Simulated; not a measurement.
In doubt: masses and optical values from hybrid runs of this build are listed as unsure, which bears on the screening that GW takes from such a start.

Rows from a G0W0 calculation on CdHgTe2 (zincblende [001] superlattice) (G0W0 on HSE06, plane waves, PAW; 4×4×2 mesh, 598 empty bands, screening to 76 eV), in eV. Spin-orbit coupling is left out.

| row | k | band | start | Σx | Σc at the solution | Vxc |
| --- | --- | --- | --- | --- | --- | --- |
| A | Γ | v3 | 8.018 | -17.996 | 1.121 | -16.956 |
| B | Γ | v2 | 8.037 | -18.421 | 1.415 | -17.070 |
| C | Γ | c2 | 10.639 | -10.871 | -3.316 | -14.405 |
| D | Γ | c1 | 8.838 | -10.937 | -3.016 | -14.136 |
| E | Γ | c3 | 10.820 | -10.001 | -3.399 | -13.562 |
| F | Γ | v1 | 8.037 | -18.421 | 1.415 | -17.070 |

**Question.** Work out each quasiparticle level and how far it moved.

The quasiparticle equation reads E = start + Σx + Σc(E) − Vxc.

| row | E (eV) | shift (eV) |
| --- | --- | --- |
| A | 8.099 | +0.081 |
| B | 8.101 | +0.064 |
| C | 10.857 | +0.218 |
| D | 9.021 | +0.184 |
| E | 10.982 | +0.163 |
| F | 8.101 | +0.064 |

The gap over the computed points goes from 0.80 eV to 0.92 eV.

Limits: not at the basis limit; no spin-orbit coupling; coarse k mesh.

Run time: 15 min on 1 × NVIDIA H100 80GB HBM3 (shared by up to 6 runs) with 3 threads of AMD EPYC 7R13 (Zen 3), shared host (G0W0, HSE06, CdHgTe2, 12 atoms, k-mesh 4×4×2, cutoff 420 eV, 598 empty bands, screening cutoff 76 eV, contour deformation).

[Runs of the session that timed out or met a known fault of the program may be left out.]

[Cells called generated may have been cut or substituted from an entry of the Crystallography Open Database or the Materials Project.]

[Hosts, paths, dates, database ids (printed as entryN), source tags and the programs' standing remarks are cut or masked in the printed files.]
